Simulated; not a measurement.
# Calculated records

### (KF)2(MgS)1 [001] superlattice, started as rocksalt type: from the cell to its phonons

The structure is tetragonal, space group I4/mmm (No. 139). The conventional cell has a = 3.586 Å, b = 3.586 Å, c = 15.827 Å, α = 90.00°, β = 90.00°, γ = 90.00°. Nearest to F lie 1 Mg at 2.40 Å and 5 K at 2.57 to 2.70 Å. Nearest to K lie 5 F at 2.57 to 2.70 Å and 1 S at 2.81 Å. Nearest to Mg lie 2 F at 2.40 Å and 4 S at 2.54 Å. Nearest to S lie 4 Mg at 2.54 Å and 2 K at 2.81 Å. Farther neighbours and most contacts between anions are not listed.

- method: DFT LDA, scalar-relativistic, plane waves, PAW
- program: unnamed code
- settings of one run: cutoff 420 eV, 8×8×8 k-mesh, fixed occupations
- cost: 4 runs, 36 min in all on 8 threads of Arm Neoverse N1, shared host (the runs of this entry)
- notes: The structure was built from a prototype and need not be the compound’s stable phase. The program’s warnings: symmetry narrowed by fft grid. The starting cell was built on a prototype and not taken from a measurement, so the phase need not exist. With the macroscopic field of the longitudinal modes the top of the zone-centre spectrum lies at 406 cm⁻¹, against 296 cm⁻¹ without it. These are harmonic frequencies at zero temperature: anharmonic shifts, linewidths and thermal expansion are left out.
- space group after relaxation (within 0.01 Å): I4/mmm
- volume per atom: 17.0 Å³
- gap on the k-mesh: 3.10 eV
- highest optical mode at the zone centre (no LO-TO term): 296 cm⁻¹
- top of the zone-centre spectrum with the field: 406 cm⁻¹
- lowest optical zone-centre mode: -148 cm⁻¹
- mean high-frequency dielectric constant: 3.12
- largest Born charge (third of the trace): 2.14 e
- imaginary modes at Γ (the only wavevector solved): yes

A zone-centre mode is imaginary (147.8i cm⁻¹), so this structure is not a minimum of the energy. Without the field, the optical modes at Γ span -148 to 296 cm⁻¹ (negative means imaginary).

[Hosts, paths, dates, database ids (printed as entryN), source tags and the programs' standing remarks are cut or masked in the printed files.]
